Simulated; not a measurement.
# Simulated STM of Fe monolayer on Cu(100), started antiferromagnetic, part 2 of 3

Wanted: filled- and empty-state images of Fe monolayer on Cu(100), started antiferromagnetic.

Plane-wave DFT, PBE, built-in PAW (the session's first sound run).

So far, work function, upper face (eV): step 2 (relaxation) 4.65; step 3 (band densities for the images) 4.64.

In doubt: warnings of the run leave room for a lower electronic state, so energies may not be the lowest and differences between runs may mislead.

## (4) Another functional: hamiltonian.xc = "rpbe"

This step: plane-wave DFT, RPBE, built-in PAW; Tersoff-Hamann images, but for the change named below.

The geometry is kept and the functional is RPBE; other changes against the main runs: but for the change named below files.

Contents of input.yaml:

```yaml
crystal:
  lattice:
    - [3.61, 0.0, 0.0]
    - [0.0, 3.61, 0.0]
    - [0.0, 0.0, 24.22]
  atoms:
    - { symbol: Cu, position: [0.0, 0.0, 0.3509496284] }
    - { symbol: Cu, position: [0.5, 0.5, 0.3509496284] }
    - { symbol: Cu, position: [0.0, 0.5, 0.4254748142] }
    - { symbol: Cu, position: [0.5, 0.0, 0.4254748142] }
    - { symbol: Cu, position: [0.0, 0.0, 0.5010545513] }
    - { symbol: Cu, position: [0.5, 0.5, 0.5010545371] }
    - { symbol: Cu, position: [0.0, 0.5, 0.5773805085] }
    - { symbol: Cu, position: [0.5, 0.0, 0.5773805085] }
    - { symbol: Fe, position: [0.0, 0.0, 0.6526534968], spin: 3.0 }
    - { symbol: Fe, position: [0.5, 0.5, 0.6526536572], spin: -3.0 }
magnetization:
  spin_polarized: true
kpoints:
  mp_grid: { grid: [16, 16, 1] }
hamiltonian:
  xc: rpbe
scf:
  occupations: { method: fermi_dirac, width: 0.05 }
  convergence: { dr2_threshold: 1.0e-09 }
  n_extra_bands: 22
efield:
  axis: 3
  dipole_correction: true
  ramp_position: 0.97
  ramp_width: 0.06
output:
  band_densities: [{ e_range: [-0.4, 0] }, { e_range: [0, 0.4] }]
  write_potential: true
  write_density: true
  volumetric_format: npy
```

Started as:

```console
$ dft run input.yaml --threads 4 --pin off --max-ram 12288MiB --backend cpu --events-out ev --progress --plain --runs-dir out
```

Run time: 4.2 min. Hardware: 4 threads of Arm Neoverse V1, shared host; peak memory 3.4 GiB.

This step gave:

- energy at zero smearing: -62009.5549 eV
- work function, upper face: 4.489 eV
- work function, lower face: 4.413 eV
- dipole along the normal: -0.005483 e·Å
- decay constant at -0.4 V: 1.109 Å⁻¹
- decay constant at +0.4 V: 1.153 Å⁻¹
- step between the vacuum levels: 0.07617 eV

Tip height over the top atom over a1 and a2. Constant current at the density 2.411e-04 e/Å^3, sample bias -0.4 V.

Ten even steps from '0' (2.986 Å) to '9' (3.007 Å):
```
0002356789999999987653200
0012456789999999987654210
1223567889999999988765322
3345567889999999988765543
4556678888888888888876655
6667788887777777788887766
7778888877665566778888877
8888888766544445667888888
9999987764332233467789999
9999987653211112356789999
9999987643100001346789999
9999987542100001245789999
9999987542100001245789999
9999987643100001346789999
9999987653211112356789999
9999987764332233467789999
8888888766544445667888888
7778888877665566778888877
6667788887777777788887766
4556678888888888888876655
3345567889999999988765543
1223567889999999988765322
0012456789999999987654210
0002356789999999987653200
0001346789999999987643100
```
Columns: a1 from 0 to 0.96; rows upwards: a2 from 0 to 0.96.

Tip height over the top atom over a1 and a2. Constant current at the density 2.411e-04 e/Å^3, sample bias -0.4 V, tip polarisation 0.4 along the up spin.

Ten even steps from '0' (2.90 Å) to '9' (3.06 Å):
```
9999998877766667778899999
9999988877666666778889999
9999888776666666677888999
9998887766655556667788899
9988877665554455566778889
8888776655444444556677888
8887766554333333455667788
7777665543322223345566777
7776655432211112234556677
7766654332110011233456667
6666554321100001123455666
6666544321000000123445666
6666544321000000123445666
6666554321100001123455666
7766654332110011233456667
7776655432211112234556677
7777665543322223345566777
8887766554333333455667788
8888776655444444556677888
9988877665554455566778889
9998887766655556667788899
9999888776666666677888999
9999988877666666778889999
9999998877766667778899999
9999998877766667778899999
```
Columns: a1 from 0 to 0.96; rows upwards: a2 from 0 to 0.96.

Tip height over the top atom over a1 and a2. Constant current at the density 1.198e-04 e/Å^3, sample bias +0.4 V.

Values in Å, 12 rows by 16 columns, each cell a mean:
```
2.94 2.95 2.96 2.98 3.00 3.02 3.03 3.04 3.04 3.04 3.03 3.02 3.00 2.98 2.96 2.94
2.96 2.97 2.98 2.99 3.01 3.02 3.02 3.03 3.03 3.03 3.02 3.01 3.00 2.99 2.97 2.97
2.99 2.99 3.00 3.00 3.00 3.01 3.01 3.01 3.01 3.01 3.01 3.01 3.00 3.00 3.00 2.99
3.02 3.02 3.02 3.01 3.00 2.99 2.99 2.98 2.98 2.98 2.99 3.00 3.01 3.01 3.02 3.02
3.04 3.04 3.03 3.01 3.00 2.98 2.97 2.95 2.95 2.96 2.97 2.99 3.00 3.02 3.03 3.04
3.05 3.04 3.03 3.02 3.00 2.97 2.95 2.94 2.94 2.94 2.96 2.98 3.00 3.02 3.04 3.04
3.04 3.04 3.03 3.02 3.00 2.98 2.96 2.94 2.94 2.95 2.96 2.98 3.00 3.02 3.03 3.04
3.03 3.03 3.02 3.01 3.00 2.99 2.97 2.97 2.96 2.97 2.98 2.99 3.01 3.02 3.02 3.03
3.01 3.01 3.01 3.01 3.00 3.00 3.00 2.99 2.99 2.99 3.00 3.00 3.00 3.01 3.01 3.01
2.98 2.98 2.99 3.00 3.01 3.01 3.02 3.02 3.02 3.02 3.02 3.01 3.00 2.99 2.99 2.98
2.95 2.96 2.97 2.99 3.00 3.02 3.03 3.04 3.04 3.03 3.03 3.01 3.00 2.98 2.96 2.95
2.94 2.94 2.96 2.98 3.00 3.02 3.04 3.04 3.05 3.04 3.03 3.02 3.00 2.97 2.95 2.94
```
Columns: a1 from 0 to 0.96; rows upwards: a2 from 0 to 0.96.

Tip height over the top atom over a1 and a2. Constant current at the density 1.198e-04 e/Å^3, sample bias +0.4 V, tip polarisation 0.4 along the up spin.

Ten even steps from '_' (2.91 Å) to '@' (3.05 Å):
```
______..::==++**##%%@@@@@@@@@@@@%%##**++==::..____
____..::--==++**##%%@@@@@@@@@@@@%%##**++==--::..__
....::----==++**##%%%%@@@@@@@@%%%%##**++==----::..
::::----==++****##%%%%%%%%%%%%%%%%##****++==----::
========++++**######%%%%%%%%%%%%######**++++======
++++++++******########################******++++++
**********########****************########********
################******++++++++******##############
%%%%%%%%%%####****++++++====++++++****####%%%%%%%%
@@@@@@%%%%%%##****++============++****##%%%%%%@@@@
@@@@@@@@%%%%##**++++==--------==++++**##%%%%@@@@@@
@@@@@@@@%%%%##**++====--------====++**##%%%%@@@@@@
@@@@@@@@%%%%##**++====--------====++**##%%%%@@@@@@
@@@@@@@@%%%%##**++++==--------==++++**##%%%%@@@@@@
@@@@@@%%%%%%##****++============++****##%%%%%%@@@@
%%%%%%%%%%####****++++++====++++++****####%%%%%%%%
################******++++++++******##############
**********########****************########********
++++++++******########################******++++++
========++++**######%%%%%%%%%%%%######**++++======
::::----==++****##%%%%%%%%%%%%%%%%##****++==----::
....::----==++**##%%%%@@@@@@@@%%%%##**++==----::..
____..::--==++**##%%@@@@@@@@@@@@%%##**++==--::..__
______..::==++**##%%@@@@@@@@@@@@%%##**++==::..____
______..::==++**##%%@@@@@@@@@@@@%%##**++==::..____
```
Columns: a1 from 0 to 0.96; rows upwards: a2 from 0 to 0.96.

Site moment by atom:

| atom | site moment (μB) |
| --- | --- |
| Cu1 | 0.01 |
| Cu2 | -0.01 |
| Cu3 | 0.00 |
| Cu4 | 0.00 |
| Cu5 | 0.02 |
| Cu6 | -0.02 |
| Cu7 | 0.00 |
| Cu8 | 0.00 |
| Fe9 | 2.74 |
| Fe10 | -2.74 |

The work function comes to 4.49 eV, -0.15 eV from the first level.

## (5) Another functional: hamiltonian.xc = "lda"

This step: plane-wave DFT, LDA, built-in PAW; Tersoff-Hamann images, but for the change named below.

The geometry is kept and the functional is LDA; other changes against the main runs: but for the change named below files.

input.yaml: that of step 4 with these lines changed.

```diff
@@ -21,3 +21,3 @@
 hamiltonian:
-  xc: rpbe
+  xc: lda
 scf:
```

It took 5.8 min on 4 threads; peak memory 3.3 GiB; 23 min of CPU time.

This step gave:

```
energy at zero smearing        : -61279.7080 eV
work function, upper face      : 4.972 eV
work function, lower face      : 4.934 eV
dipole along the normal        : -0.002742 e·Å
decay constant at -0.4 V       : 1.178 Å⁻¹
decay constant at +0.4 V       : 1.149 Å⁻¹
step between the vacuum levels : 0.03810 eV
```

Tip height over the top atom over a1 and a2. Constant current at the density 1.933e-04 e/Å^3, sample bias -0.4 V.

Values in Å, 12 rows by 16 columns, each cell a mean:
```
3.0010 3.0010 3.0010 3.0009 3.0000 2.9984 2.9970 2.9956 2.9956 2.9960 2.9974 2.9990 3.0005 3.0010 3.0010 3.0010
3.0010 3.0011 3.0020 3.0016 3.0011 3.0000 2.9990 2.9977 2.9976 2.9980 2.9994 3.0003 3.0014 3.0018 3.0017 3.0010
3.0003 3.0007 3.0013 3.0020 3.0020 3.0014 3.0006 2.9998 2.9997 3.0001 3.0007 3.0018 3.0020 3.0019 3.0010 3.0005
2.9982 2.9990 3.0001 3.0011 3.0018 3.0019 3.0013 3.0010 3.0010 3.0010 3.0015 3.0019 3.0017 3.0007 2.9997 2.9986
2.9961 2.9969 2.9986 2.9998 3.0009 3.0013 3.0011 3.0010 3.0010 3.0010 3.0012 3.0012 3.0006 2.9994 2.9979 2.9965
2.9950 2.9958 2.9974 2.9990 3.0005 3.0010 3.0010 3.0010 3.0010 3.0010 3.0010 3.0010 3.0000 2.9984 2.9968 2.9954
2.9953 2.9961 2.9977 2.9992 3.0007 3.0010 3.0010 3.0010 3.0010 3.0010 3.0010 3.0010 3.0002 2.9987 2.9971 2.9956
2.9971 2.9979 2.9994 3.0004 3.0013 3.0017 3.0013 3.0010 3.0010 3.0010 3.0016 3.0016 3.0011 3.0000 2.9989 2.9975
2.9992 2.9999 3.0007 3.0017 3.0020 3.0018 3.0011 3.0007 3.0006 3.0008 3.0012 3.0020 3.0020 3.0015 3.0004 2.9996
3.0009 3.0010 3.0017 3.0020 3.0018 3.0007 2.9999 2.9988 2.9987 2.9991 3.0001 3.0011 3.0019 3.0020 3.0013 3.0009
3.0010 3.0010 3.0016 3.0012 3.0006 2.9994 2.9980 2.9967 2.9966 2.9970 2.9985 2.9998 3.0009 3.0013 3.0014 3.0010
3.0010 3.0010 3.0010 3.0008 2.9995 2.9979 2.9964 2.9951 2.9950 2.9954 2.9969 2.9985 3.0001 3.0010 3.0010 3.0010
```
Columns: a1 from 0 to 0.96; rows upwards: a2 from 0 to 0.96.

Tip height over the top atom over a1 and a2. Constant current at the density 1.933e-04 e/Å^3, sample bias -0.4 V, tip polarisation 0.4 along the up spin.

Ten even steps from '_' (2.94 Å) to '@' (3.05 Å):
```
@@@@@@@@%%%%####**++++========++++**####%%%%@@@@@@
@@@@@@@@%%%%##****++++========++++****##%%%%@@@@@@
@@@@@@%%%%####****++============++****####%%%%@@@@
%%%%%%%%%%##****++======----======++****##%%%%%%%%
%%%%%%####****++++==------------==++++****####%%%%
########****++++==----::::::::----==++++****######
####******++++==----::::::::::::----==++++******##
********++++==----::::........::::----==++++******
++++++++====----::::............::::----====++++++
++++++====----::::....________....::::----====++++
==========--::::....____________....::::--========
========----::::....____________....::::----======
========----::::....____________....::::----======
==========--::::....____________....::::--========
++++++====----::::....________....::::----====++++
++++++++====----::::............::::----====++++++
********++++==----::::........::::----==++++******
####******++++==----::::::::::::----==++++******##
########****++++==----::::::::----==++++****######
%%%%%%####****++++==------------==++++****####%%%%
%%%%%%%%%%##****++======----======++****##%%%%%%%%
@@@@@@%%%%####****++============++****####%%%%@@@@
@@@@@@@@%%%%##****++++========++++****##%%%%@@@@@@
@@@@@@@@%%%%####**++++========++++**####%%%%@@@@@@
@@@@@@@@%%%%####**++++========++++**####%%%%@@@@@@
```
Columns: a1 from 0 to 0.96; rows upwards: a2 from 0 to 0.96.

Tip height over the top atom over a1 and a2. Constant current at the density 2.506e-04 e/Å^3, sample bias +0.4 V.

Ten even steps from '_' (2.979 Å) to '@' (3.026 Å):
```
@@@@@@%%##++==--::..____________..::--==++##%%@@@@
@@@@%%##**++==--::....________....::--==++**##%%@@
%%%%####**++==--::................::--==++**####%%
####****++====--::::::........::::::--====++****##
**++++++====------::::::::::::::::------====++++++
==========------------========------------========
----------------======++++++++======--------------
::::::::::----====++++********++++====----::::::::
........::::--==++**############**++==--::::......
____....::::--==++####%%%%%%%%####++==--::::....__
______....::==++**##%%@@@@@@@@%%##**++==::....____
______....::==++**##%%@@@@@@@@%%##**++==::....____
______....::==++**##%%@@@@@@@@%%##**++==::....____
______....::==++**##%%@@@@@@@@%%##**++==::....____
____....::::--==++####%%%%%%%%####++==--::::....__
........::::--==++**############**++==--::::......
::::::::::----====++++********++++====----::::::::
----------------======++++++++======--------------
==========------------========------------========
**++++++====------::::::::::::::::------====++++++
####****++====--::::::........::::::--====++****##
%%%%####**++==--::................::--==++**####%%
@@@@%%##**++==--::....________....::--==++**##%%@@
@@@@@@%%##++==--::..____________..::--==++##%%@@@@
@@@@@@%%##**==--::..____________..::--==**##%%@@@@
```
Columns: a1 from 0 to 0.96; rows upwards: a2 from 0 to 0.96.

Tip height over the top atom over a1 and a2. Constant current at the density 2.506e-04 e/Å^3, sample bias +0.4 V, tip polarisation 0.4 along the up spin.

Values in Å, 12 rows by 16 columns, each cell a mean:
```
2.95 2.95 2.95 2.96 2.96 2.97 2.98 2.98 2.98 2.98 2.98 2.97 2.96 2.95 2.95 2.95
2.95 2.95 2.96 2.96 2.97 2.99 2.99 3.00 3.00 3.00 2.99 2.98 2.97 2.96 2.95 2.95
2.96 2.96 2.97 2.98 2.99 3.01 3.02 3.03 3.03 3.02 3.02 3.00 2.99 2.98 2.96 2.96
2.97 2.97 2.98 3.00 3.01 3.03 3.04 3.05 3.06 3.05 3.04 3.03 3.01 2.99 2.98 2.97
2.97 2.98 2.99 3.01 3.03 3.05 3.06 3.07 3.08 3.07 3.06 3.04 3.02 3.00 2.99 2.98
2.98 2.98 3.00 3.02 3.04 3.06 3.07 3.08 3.09 3.08 3.07 3.05 3.03 3.01 2.99 2.98
2.98 2.98 3.00 3.02 3.04 3.06 3.07 3.08 3.08 3.08 3.07 3.05 3.03 3.01 2.99 2.98
2.97 2.98 2.99 3.00 3.02 3.04 3.06 3.07 3.07 3.06 3.05 3.04 3.02 3.00 2.98 2.97
2.96 2.96 2.97 2.99 3.00 3.02 3.03 3.04 3.04 3.04 3.03 3.01 3.00 2.98 2.97 2.96
2.95 2.96 2.96 2.97 2.98 3.00 3.01 3.01 3.02 3.01 3.00 2.99 2.98 2.97 2.96 2.95
2.95 2.95 2.95 2.96 2.97 2.98 2.98 2.99 2.99 2.99 2.98 2.97 2.96 2.96 2.95 2.95
2.95 2.95 2.95 2.95 2.96 2.97 2.97 2.98 2.98 2.98 2.97 2.96 2.96 2.95 2.95 2.95
```
Columns: a1 from 0 to 0.96; rows upwards: a2 from 0 to 0.96.

Site moment by atom:

| atom | site moment (μB) |
| --- | --- |
| Cu1 | 0.01 |
| Cu2 | -0.01 |
| Cu3 | 0.00 |
| Cu4 | 0.00 |
| Cu5 | 0.02 |
| Cu6 | -0.02 |
| Cu7 | 0.00 |
| Cu8 | 0.00 |
| Fe9 | 2.54 |
| Fe10 | -2.54 |

The work function comes to 4.97 eV, +0.33 eV from the first level.

(Part 2 of 3 ends here.)

[Logs are printed without paths, hosts, clocks, repeated set-up lines and the standing remarks that a program may print on its own settings, such as how far it seeks lower states.]

[Hosts, paths, dates, database ids (printed as entryN), source tags and the programs' standing remarks are cut or masked in the printed files.]
